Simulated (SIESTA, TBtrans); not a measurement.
# 17 atomic layers of ZnSe(001), Se-terminated, between Ag(100) leads (relaxed at zero bias, lead layers held): electron transport, part 2 of 3

A study of how the conductance of 17 atomic layers of ZnSe(001), Se-terminated, between Ag(100) leads (relaxed at zero bias, lead layers held) changes with the level of theory. The current runs along the third cell vector; the first and last atoms are layers of the leads.

SIESTA 5.4.2 and TBtrans 5.4.2; PBE, numerical atomic orbitals (DZP), PseudoDojo norm-conserving files converted to PSML; other levels are named step by step (the session's first sound run).

So far. Step 2 (Relaxing the channel): The path lists 5 of the run's 6 geometries; the energy of the last one is missing from the table. From the first geometry to the last the energy changes by -0.141 eV. Step 3 (Bulk run of the lead): SIESTA lists orbital radii in bohr. The longest on the lead's atoms, 6.90 bohr, is 3.65 Å, so two such orbitals overlap up to 7.30 Å; the nearest atoms of layers two apart are 10.58 Å apart.

### 4. Self-consistent junction, 0 V, case PBE, DZP, periodic

This step: PBE, numerical atomic orbitals (DZP), PseudoDojo norm-conserving files converted to PSML; periodic run of the junction (SIESTA 5.4.2).

System of this step: 17 atomic layers of ZnSe(001), Se-terminated, between Ag(100) leads as built, then relaxed. The cell holds 43 atoms: 26 Ag, 9 Se and 8 Zn. Cell: a = 4.150 Å, b = 4.150 Å, c = 50.944 Å, α = 90.0°, β = 90.0°, γ = 90.0°. Regions: left electrode layer, 8 atoms (8 Ag); scattering region, 27 atoms (10 Ag, 9 Se and 8 Zn); right electrode layer, 8 atoms (8 Ag). The structure's axis is c.

The junction runs as a periodic cell, and its Hamiltonian is saved for the transmission.

DEV.fdf

```
SystemLabel DEV
NumberOfAtoms 43
NumberOfSpecies 3
%block ChemicalSpeciesLabel
  1 47 Ag
  2 34 Se
  3 30 Zn
%endblock ChemicalSpeciesLabel
LatticeConstant 1.0 Ang
%block LatticeVectors
  4.150000 0.000000 0.000000
  0.000000 4.150000 0.000000
  0.000000 0.000000 50.943762
%endblock LatticeVectors
AtomicCoordinatesFormat Ang
%block AtomicCoordinatesAndAtomicSpecies
  0.000000 0.000000 1.037500 1
  2.075000 2.075000 1.037500 1
  2.075000 0.000000 3.112500 1
  0.000000 2.075000 3.112500 1
  0.000000 0.000000 5.187500 1
  2.075000 2.075000 5.187500 1
  2.075000 0.000000 7.262500 1
  0.000000 2.075000 7.262500 1
  0.000000 -0.000000 9.305215 1
  2.075000 2.075000 9.307411 1
  2.075000 0.000000 11.285805 1
  0.000000 2.075000 11.438371 1
  -0.000000 -0.000000 13.242958 2
  2.075000 0.000000 14.662448 3
  2.075000 2.075000 16.030171 2
  -0.000000 2.075000 17.417026 3
  0.000000 0.000000 18.812349 2
  2.075000 0.000000 20.216119 3
  2.075000 2.075000 21.621820 2
  -0.000000 2.075000 23.029486 3
  0.000000 0.000000 24.433532 2
  2.075000 -0.000000 25.840093 3
  2.075000 2.075000 27.245302 2
  0.000000 2.075000 28.651248 3
  0.000000 -0.000000 30.056525 2
  2.075000 -0.000000 31.452071 3
  2.075000 2.075000 32.839900 2
  -0.000000 2.075000 34.209615 3
  -0.000000 0.000000 35.618616 2
  2.075000 -0.000000 37.427402 1
  0.000000 2.075000 37.583033 1
  0.000000 -0.000000 39.567300 1
  2.075000 2.075000 39.566138 1
  2.075000 0.000000 41.619710 1
  0.000000 2.075000 41.621368 1
  0.000000 0.000000 43.681262 1
  2.075000 2.075000 43.681262 1
  2.075000 0.000000 45.756262 1
  0.000000 2.075000 45.756262 1
  0.000000 0.000000 47.831262 1
  2.075000 2.075000 47.831262 1
  2.075000 0.000000 49.906262 1
  0.000000 2.075000 49.906262 1
%endblock AtomicCoordinatesAndAtomicSpecies
XC.Functional GGA
XC.Authors PBE
PAO.BasisSize DZP
PAO.EnergyShift 0.01 Ry
PAO.SplitNorm 0.15
Mesh.Cutoff 300 Ry
ElectronicTemperature 300 K
Spin non-polarized
MaxSCFIterations 200
SCF.MustConverge true
SCF.DM.Tolerance 0.0001
SCF.H.Tolerance 0.001 eV
SCF.Mixer.Method Pulay
SCF.Mixer.Weight 0.05
SCF.Mixer.History 10
WriteMullikenPop 1
%block kgrid.MonkhorstPack
  6 0 0 0.0
  0 6 0 0.0
  0 0 2 0.0
%endblock kgrid.MonkhorstPack
%block TS.Elecs
  Left
  Right
%endblock TS.Elecs
%block TS.Elec.Left
  HS ELEC.TSHS
  DM-init bulk
  chemical-potential Left
  semi-inf-direction -A3
  electrode-position 1
  bulk true
  Eta 0.0001 eV
  Out-of-core true
  tbt.Out-of-core false
%endblock TS.Elec.Left
%block TS.Elec.Right
  HS ELEC.TSHS
  DM-init bulk
  chemical-potential Right
  semi-inf-direction +A3
  electrode-position end -1
  bulk true
  Eta 0.0001 eV
  Out-of-core true
  tbt.Out-of-core false
%endblock TS.Elec.Right
%block TS.ChemPots
  Left
  Right
%endblock TS.ChemPots
%block TS.ChemPot.Left
  mu V/2
  contour.eq
    begin
      C-Left
      T-Left
    end
%endblock TS.ChemPot.Left
%block TS.Contour.C-Left
  part circle
  from -150.0 eV + V/2 to -10 kT + V/2
  points 40
  method g-legendre
%endblock TS.Contour.C-Left
%block TS.Contour.T-Left
  part tail
  from prev to inf
  points 10
  method g-fermi
%endblock TS.Contour.T-Left
%block TS.ChemPot.Right
  mu -V/2
  contour.eq
    begin
      C-Right
      T-Right
    end
%endblock TS.ChemPot.Right
%block TS.Contour.C-Right
  part circle
  from -150.0 eV - V/2 to -10 kT - V/2
  points 40
  method g-legendre
%endblock TS.Contour.C-Right
%block TS.Contour.T-Right
  part tail
  from prev to inf
  points 10
  method g-fermi
%endblock TS.Contour.T-Right
TS.Elecs.Neglect.Principal true
TS.Contours.Eq.Pole 2.5 eV
%block TS.Contours.nEq
  neq
%endblock TS.Contours.nEq
%block TS.Contour.nEq.neq
  part line
  from -|V|/2 - 5 kT to |V|/2 + 5 kT
  delta 0.02 eV
  method mid-rule
%endblock TS.Contour.nEq.neq
Diag.ParallelOverK true
SaveElectrostaticPotential true
DM.UseSaveDM true
SolutionMethod diagon
TS.HS.Save true
```

Command:

```
$ OMP_NUM_THREADS=1 mpirun -n 4 siesta DEV.fdf > periodic.scf0.out
```

The log of the run:

```text
[set-up: chosen lines alone; mixer, timer, moment and ruler lines and repeats of a warning are left out throughout]
                           *  WELCOME TO SIESTA  *
reinit: Reading from file DEV.fdf
reinit: System Label: DEV
Semicore shell(s) with  8 electrons included in the valence for Ag
Semicore shell(s) with 10 electrons included in the valence for Se
Semicore shell(s) with  8 electrons included in the valence for Zn
# WARNING: This information might be incomplete!
siesta: System type = bulk
initatomlists: Number of atoms, orbitals, and projectors:     43   808   774
redata: Spin configuration                          = none
redata: Mesh Cutoff                                 =   300.0000 Ry
redata: Max. number of SCF Iter                     =      200
Total number of electrons:   798.000000
siesta: k-grid: Number of k-points = 46
Attempting to read DM from file... Failed...
InitMesh: MESH = 48 x 48 x 540 = 1244160
InitMesh: Mesh cutoff (required, used) =   300.000   310.533 Ry
[...]
iscf     Eharris(eV)        E_KS(eV)     FreeEng(eV)     dDmax    Ef(eV) dHmax(eV)
   scf:    1  -183933.355542  -184522.898490  -184522.951014  1.490663 -0.192707 72.981260
   scf:    2  -183075.043281  -184155.321053  -184155.355357  1.840761 -0.092204178.817295
   scf:    3  -184711.904315  -184665.024584  -184665.044813  2.003561 -0.514120 24.536522
   scf:    4  -184719.587527  -184699.142762  -184699.163570  0.132308 -0.724481 33.592469
   scf:    5  -184761.416301  -184755.186677  -184755.200328  0.341532 -1.436709 43.624309
   scf:    6  -184819.336093  -184800.808835  -184800.823505  0.154663 -1.749267 16.229818
   scf:    7  -184824.791280  -184813.966735  -184813.980532  0.134206 -1.973963 11.695907
   scf:    8  -184824.526565  -184820.328744  -184820.345607  0.124356 -2.177198  6.414938
   scf:    9  -184821.896851  -184821.305501  -184821.322246  0.036243 -2.217279  3.501760
   scf:   10  -184821.499321  -184821.438288  -184821.454778  0.016449 -2.225219  2.899165
   scf:   11  -184821.566859  -184821.538147  -184821.554201  0.018237 -2.215580  0.978917
   scf:   12  -184821.560380  -184821.564676  -184821.580562  0.014667 -2.209827  0.908717
   scf:   13  -184821.560466  -184821.573463  -184821.589638  0.008614 -2.227314  0.308538
   scf:   14  -184821.573887  -184821.580823  -184821.596792  0.011832 -2.229299  0.406700
   scf:   15  -184821.583783  -184821.584838  -184821.600925  0.005884 -2.260402  0.223072
   scf:   16  -184821.587162  -184821.586363  -184821.602432  0.001866 -2.261847  0.117321
   scf:   17  -184821.586729  -184821.586652  -184821.602706  0.001581 -2.264464  0.098332
   scf:   18  -184821.586929  -184821.586833  -184821.602886  0.000852 -2.267381  0.049734
   scf:   19  -184821.586997  -184821.586940  -184821.602997  0.001358 -2.271112  0.026974
   scf:   20  -184821.586964  -184821.586954  -184821.603012  0.000261 -2.271879  0.014080
   scf:   21  -184821.586977  -184821.586967  -184821.603028  0.000174 -2.272404  0.009551
   scf:   22  -184821.586973  -184821.586971  -184821.603035  0.000119 -2.272736  0.003410
   scf:   23  -184821.586971  -184821.586971  -184821.603036  0.000087 -2.272903  0.003552
   scf:   24  -184821.586970  -184821.586970  -184821.603038  0.000154 -2.273260  0.002138
   scf:   25  -184821.586971  -184821.586970  -184821.603039  0.000027 -2.273328  0.001915
   scf:   26  -184821.586970  -184821.586971  -184821.603039  0.000062 -2.273284  0.001090
   scf:   27  -184821.586970  -184821.586970  -184821.603040  0.000020 -2.273280  0.000818
SCF Convergence by DM+H criterion
max |DM_out - DM_in|         :     0.0000203632
max |H_out - H_in|      (eV) :     0.0008175088
SCF cycle converged after 27 iterations
[...]
siesta: E_KS(eV) =          -184821.5870
[...]
Max    0.095091    constrained
[...]
siesta: Final energy (eV):
siesta:  Band Struct. =  -27597.903439
siesta:       Kinetic =   76947.087556
siesta:       Hartree =  165910.246891
siesta:         Edftu =       0.000000
siesta:       Eso     =       0.000000
siesta:    Ext. field =       0.000000
siesta:         Exch. =  -25759.168329
siesta:         Corr. =   -1455.772513
siesta:     Bulk bias =       0.000000
siesta:   Exch.-corr. =  -27214.940841
siesta:  Ion-electron = -412960.470365
siesta:       Ion-ion =   12496.489789
siesta:       Ekinion =       0.000000
siesta: D3 dispersion =       0.000000
siesta:         Total = -184821.586970
siesta:         Fermi =      -2.273280
[...]
WARNING: BASIS_ENTHALPY and BASIS_HARRIS_ENTHALPY files are deprecated. They will be removed in future releases.
[...]
Job completed
Job completed
```

Wall time 16 min (4 MPI ranks of Arm Neoverse V1, shared host); peak memory 1.6 GiB.

Numbers from this step:

```
free energy  : -184821.6030 eV
Fermi energy : -2.273 eV
orbitals     : 808
lead step    : -0.01820 eV
```

This run is periodic; the leads' self-energies come in only at the next step. Counted from each run's Fermi level, the end layer's on-site energies lie 0.018 eV from those of the bulk electrode, a small step on average.

### 5. T(E) at 0 V, case PBE, DZP, periodic

This step: PBE, numerical atomic orbitals (DZP), PseudoDojo norm-conserving files converted to PSML; Hamiltonian of the periodic cell between leads' self-energies (TBtrans 5.4.2).

With the Hamiltonian fixed, the transmission follows on an energy grid along the real axis; no further self-consistency is needed.

TBT.fdf

```
TS.Voltage 0 eV
TBT.HS DEV.TSHS
%block TBT.k
  12 0 0 0.0
  0 12 0 0.0
  0 0 1 0.0
%endblock TBT.k
%block TBT.Contour.line
  from -1.02 eV to 1.02 eV
  delta 0.04 eV
  method mid-rule
%endblock TBT.Contour.line
TBT.T.Bulk true
TBT.DOS.Gf true
TBT.T.Eig 0
TBT.Elecs.Eta 0.0001 eV
%include DEV.fdf
```

Command:

```
$ OMP_NUM_THREADS=1 mpirun -n 4 tbtrans TBT.fdf > periodic.tbt0.out
```

The log of the run:

```text
[set-up: chosen lines alone; mixer, timer, moment and ruler lines and repeats of a warning are left out throughout]
                           *  WELCOME TO TBtrans  *
reinit: Reading from file TBT.fdf
reinit: System Label: DEV
tbt: Number of transport k-points = 74
tbt: Electronic temperature (reference)             =  300.0000 K
tbt: No applied bias
tbt:           >> Electrodes <<
tbt: >> Left
tbt:   Chemical shift                               =    0.000000 eV
tbt:   Electronic temperature                       =  300.000000 K
tbt:   Electrode self-energy imaginary Eta          =  0.1000E-03 eV
tbt: >> Right
tbt:   Chemical shift                               =    0.000000 eV
tbt:   Electronic temperature                       =  300.000000 K
tbt:   Electrode self-energy imaginary Eta          =  0.1000E-03 eV
ts:              >> TBtrans contour <<
 Left principal cell is perfect!
 Right principal cell is perfect!
Region (27): [A]-device
  [ 9 -- 35 ]
  [ 1 -- 8 ]
  [ 9 -- 14 ]
  [ 36 -- 43 ]
  [ 29 -- 35 ]
Region (6): [TRI] device region
tbt: [memory] sum of electrode and sparse: 12.857 MB
tbt: Estimated file size of DEV.TBT.nc: 11.686 MB
[...]
Currents (ensure entire Fermi function window):
Left -> Right, V [V] / I [A]:  0.00000     V /  0.00000     A
Left -> Right, V [V] / P [W]:  0.00000     V /  0.00000     W
```

The job ended after 7.5 min (4 MPI ranks; peak memory 0.24 GiB).

This step gave:

```
transmission at the Fermi level : 4.38e-4
open channels of the lead       : 1.840
conductance                     : 4.48e-4 G₀
conductance per area            : 2.02e11 S/m²
thermopower                     : -22.17 μV/K
```

One spin. Table of transmission by energy, zero at the Fermi level:

energy (eV), transmission and a bar:
```
   -1.000     0.0024 ##
   -0.960     0.0022 ##
   -0.920     0.0170 #################
   -0.880     0.0090 #########
   -0.840     0.0011 #
   -0.800     0.0008 #
   -0.720     0.0006 
   -0.680     0.0005 
   -0.640     0.0005 
   -0.560     0.0004 
   -0.520     0.0003 
   -0.440     0.0003 
   -0.400     0.0003 
   -0.360     0.0003 
   -0.280     0.0003 
   -0.240     0.0003 
   -0.200     0.0003 
   -0.120     0.0003 
   -0.080     0.0004 
   -0.040     0.0004 
    0.000     0.0004 
    0.040     0.0005 
    0.080     0.0006 
    0.120     0.0007 
    0.200     0.0010 #
    0.240     0.0012 #
    0.280     0.0016 #
    0.360     0.0027 ##
    0.400     0.0037 ###
    0.440     0.0049 #####
    0.520     0.0072 #######
    0.560     0.0077 #######
    0.640     0.0075 #######
    0.680     0.0079 ########
    0.720     0.0095 #########
    0.800     0.0212 #####################
    0.840     0.0299 ##############################
    0.880     0.0301 ##############################
    0.960     0.0207 #####################
    1.000     0.0191 ###################
```

At the mean Fermi level; k in fractions of b1, b2. Transmission by k, the first 40 of 74 rows:

| k1 | k2 | weight | t |
| --- | --- | --- | --- |
| -0.4167 | 0 | 0.01389 | 3.42e-5 |
| -0.3333 | 0 | 0.01389 | 2.36e-5 |
| -0.25 | 0 | 0.01389 | 1.75e-5 |
| -0.1667 | 0 | 0.01389 | 4.42e-6 |
| -0.08333 | 0 | 0.01389 | 0.001241 |
| 0 | 0 | 0.006944 | 0.0576 |
| 0.5 | 0 | 0.006944 | 3.42e-5 |
| -0.4167 | 0.08333 | 0.01389 | 4.00e-6 |
| -0.3333 | 0.08333 | 0.01389 | 3.16e-6 |
| -0.25 | 0.08333 | 0.01389 | 3.19e-6 |
| -0.1667 | 0.08333 | 0.01389 | 8.12e-11 |
| -0.08333 | 0.08333 | 0.01389 | 4.05e-6 |
| 0 | 0.08333 | 0.01389 | 0.001243 |
| 0.08333 | 0.08333 | 0.01389 | 4.05e-6 |
| 0.1667 | 0.08333 | 0.01389 | 8.12e-11 |
| 0.25 | 0.08333 | 0.01389 | 3.19e-6 |
| 0.3333 | 0.08333 | 0.01389 | 3.16e-6 |
| 0.4167 | 0.08333 | 0.01389 | 4.00e-6 |
| 0.5 | 0.08333 | 0.01389 | 3.87e-6 |
| -0.4167 | 0.1667 | 0.01389 | 4.38e-9 |
| -0.3333 | 0.1667 | 0.01389 | 1.15e-8 |
| -0.25 | 0.1667 | 0.01389 | 2.60e-8 |
| -0.1667 | 0.1667 | 0.01389 | 9.19e-8 |
| -0.08333 | 0.1667 | 0.01389 | 1.16e-10 |
| 0 | 0.1667 | 0.01389 | 4.39e-6 |
| 0.08333 | 0.1667 | 0.01389 | 1.16e-10 |
| 0.1667 | 0.1667 | 0.01389 | 9.19e-8 |
| 0.25 | 0.1667 | 0.01389 | 2.60e-8 |
| 0.3333 | 0.1667 | 0.01389 | 1.15e-8 |
| 0.4167 | 0.1667 | 0.01389 | 4.38e-9 |
| 0.5 | 0.1667 | 0.01389 | 3.33e-9 |
| -0.4167 | 0.25 | 0.01389 | 6.67e-9 |
| -0.3333 | 0.25 | 0.01389 | 2.74e-9 |
| -0.25 | 0.25 | 0.01389 | 1.30e-9 |
| -0.1667 | 0.25 | 0.01389 | 2.54e-8 |
| -0.08333 | 0.25 | 0.01389 | 3.08e-6 |
| 0 | 0.25 | 0.01389 | 1.70e-5 |
| 0.08333 | 0.25 | 0.01389 | 3.08e-6 |
| 0.1667 | 0.25 | 0.01389 | 2.54e-8 |
| 0.25 | 0.25 | 0.01389 | 1.30e-9 |

Mulliken DOS an atom, one spin over height of the atomic layer and energy from the Fermi level.

log10 of the mean of each cell in states/eV. Values, 12 rows by 16 columns:
```
-1.0 -1.1 -1.4 -1.8 -2.1 -2.1 -2.2 -2.2 -2.1 -2.2 -2.1 -1.9 -1.6 -1.2 -1.0 -0.9
-0.9 -1.1 -1.4 -1.8 -2.1 -2.1 -2.2 -2.3 -2.1 -2.2 -2.2 -1.9 -1.6 -1.2 -1.0 -0.9
-0.9 -1.1 -1.5 -1.9 -2.3 -2.5 -2.6 -2.7 -2.6 -2.6 -2.4 -2.0 -1.6 -1.2 -1.0 -0.9
-0.9 -1.1 -1.5 -1.9 -2.4 -2.6 -2.8 -2.9 -2.8 -2.7 -2.5 -2.0 -1.7 -1.2 -1.0 -0.9
-0.9 -1.1 -1.5 -1.9 -2.4 -2.8 -3.1 -3.2 -3.1 -3.0 -2.5 -2.1 -1.7 -1.1 -1.0 -0.9
-1.0 -1.1 -1.5 -1.9 -2.5 -2.9 -3.2 -3.4 -3.3 -3.1 -2.5 -2.1 -1.7 -1.1 -1.0 -0.9
-0.9 -1.1 -1.5 -1.9 -2.5 -3.0 -3.2 -3.4 -3.3 -3.1 -2.5 -2.0 -1.7 -1.1 -0.9 -0.9
-0.9 -1.0 -1.5 -1.8 -2.4 -3.0 -3.2 -3.4 -3.3 -3.1 -2.5 -2.0 -1.7 -1.1 -0.9 -0.9
-0.9 -1.0 -1.5 -1.8 -2.4 -2.9 -3.1 -3.3 -3.3 -3.0 -2.4 -2.0 -1.7 -1.0 -0.9 -0.8
-0.9 -0.6 -1.0 -1.6 -2.2 -2.7 -2.9 -3.1 -3.1 -2.8 -2.2 -1.8 -1.5 -0.5 -0.9 -0.9
-0.9 -0.5 -1.0 -1.4 -2.0 -2.5 -2.6 -2.7 -2.8 -2.6 -2.0 -1.7 -1.5 -0.6 -0.9 -1.0
-0.9 -0.5 -1.0 -1.2 -1.5 -1.9 -1.8 -1.8 -2.0 -1.8 -1.5 -1.3 -1.2 -0.4 -0.8 -1.0
```
Columns: height of the atomic layer (Å) from 9.31 to 41.6 (not evenly spaced); rows upwards: energy from the Fermi level (eV) from -1 to 1.

One spin. Open channels of the lead against energy, zero at the Fermi level:

| energy (eV) | open channels of the lead |
| --- | --- |
| -1.000 | 1.53 |
| -0.920 | 1.56 |
| -0.800 | 1.67 |
| -0.720 | 1.67 |
| -0.600 | 1.67 |
| -0.520 | 1.70 |
| -0.440 | 1.76 |
| -0.320 | 1.81 |
| -0.240 | 1.78 |
| -0.160 | 1.84 |
| -0.040 | 1.84 |
| 0.000 | 1.84 |
| 0.040 | 1.84 |
| 0.160 | 1.78 |
| 0.240 | 1.87 |
| 0.320 | 1.92 |
| 0.440 | 1.87 |
| 0.520 | 1.92 |
| 0.600 | 1.92 |
| 0.720 | 1.92 |
| 0.800 | 1.98 |
| 0.920 | 1.92 |
| 1.000 | 1.92 |

One spin; device region. The density of states, device by energy, zero at the Fermi level; read off at these points:

| energy (eV) | density of states, device (states/eV) |
| --- | --- |
| -1.000 | 2.44 |
| -0.920 | 2.93 |
| -0.880 | 3.38 |
| -0.800 | 1.49 |
| -0.760 | 3.42 |
| -0.720 | 1.51 |
| -0.640 | 3.97 |
| -0.600 | 1.53 |
| -0.520 | 1.44 |
| -0.440 | 1.58 |
| -0.360 | 1.52 |
| -0.320 | 1.51 |
| -0.240 | 1.39 |
| -0.160 | 1.43 |
| -0.120 | 1.43 |
| -0.040 | 1.41 |
| 0.000 | 1.48 |
| 0.040 | 1.38 |
| 0.120 | 1.30 |
| 0.160 | 1.30 |
| 0.240 | 1.35 |
| 0.320 | 1.51 |
| 0.360 | 1.48 |
| 0.440 | 1.31 |
| 0.520 | 1.43 |
| 0.600 | 1.43 |
| 0.640 | 1.43 |
| 0.720 | 1.42 |
| 0.800 | 1.46 |
| 0.880 | 1.44 |
| 0.920 | 1.42 |
| 1.000 | 1.42 |

The conductance is 4.5e-4 G0. The thermopower is negative, since T(E) rises through the Fermi level. A single transverse k-point gives 91 % of T at the Fermi level, so the value hangs on the mesh. By hand: With G0 = 2e²/h = 77.48 µS, G = 4.5e-4 × 77.48 µS = 0.0347 µS, a resistance of 28.8 MΩ a cell. Mott's formula S = −(π²k²T/3e) d ln T/dE has the factor 7.33 µV/K × eV at 300 K; T(−0.05 eV) = 3.85e-4 and T(+0.05 eV) = 5.14e-4 give a slope of 2.89 per eV and S ≈ -21.2 µV/K, against -22.2 from the full integral. Per area that is a resistance of 4.96 Ω µm². The largest transmission lies at normal incidence, 0.058.

### 6. Self-consistent junction, 0 V, case basis SZP

This step: PBE, numerical atomic orbitals (SZP), PseudoDojo norm-conserving files converted to PSML; periodic run of the junction (SIESTA 5.4.2).

Changed here: basis SZP. A smaller basis is cheaper as a rule and a larger one more complete; the conductance shows what that is worth. The electrode was run again at this level first.

DEV.fdf, as its differences from that of step 4:

```diff
@@ -62,3 +62,3 @@
 XC.Authors PBE
-PAO.BasisSize DZP
+PAO.BasisSize SZP
 PAO.EnergyShift 0.01 Ry
```

Command:

```
$ OMP_NUM_THREADS=1 mpirun -n 4 siesta DEV.fdf > szp.scf0.out
```

The log of the run:

```text
[...]
initatomlists: Number of atoms, orbitals, and projectors:     43   568   774
siesta: k-grid: Number of k-points = 46
Attempting to read DM from file... Failed...
InitMesh: MESH = 48 x 48 x 540 = 1244160
[...]
iscf     Eharris(eV)        E_KS(eV)     FreeEng(eV)     dDmax    Ef(eV) dHmax(eV)
[...]
scf:   29  -184808.778146  -184808.778144  -184808.795866  0.000068 -2.145428  0.002737
   scf:   30  -184808.778145  -184808.778144  -184808.795866  0.000037 -2.145319  0.002379
   scf:   31  -184808.778145  -184808.778144  -184808.795866  0.000012 -2.145293  0.001877
   scf:   32  -184808.778145  -184808.778145  -184808.795867  0.000011 -2.145238  0.000977
[...]
SCF Convergence by DM+H criterion
max |DM_out - DM_in|         :     0.0000114913
max |H_out - H_in|      (eV) :     0.0009765545
SCF cycle converged after 32 iterations
siesta:         Total = -184808.778145
siesta:         Fermi =      -2.145238
Job completed
```

It took 6.4 min on 4 MPI ranks; peak memory 1.3 GiB.

This step gave:

```
free energy  : -184808.7959 eV
Fermi energy : -2.145 eV
orbitals     : 568
lead step    : -0.01899 eV
```

Counted from each run's Fermi level, the end layer's on-site energies lie 0.019 eV from those of the bulk electrode, a small step on average.

(Continued in part 3 of 3.)

[Logs are printed without paths, hosts, clocks, repeated set-up lines and the standing remarks that a program may print on its own settings, such as how far it seeks lower states.]

[Hosts, paths, dates, database ids (printed as entryN), source tags and the programs' standing remarks are cut or masked in the printed files.]

[The hand estimate by Mott's formula is printed only where it lies within 25 % of the full integral.]
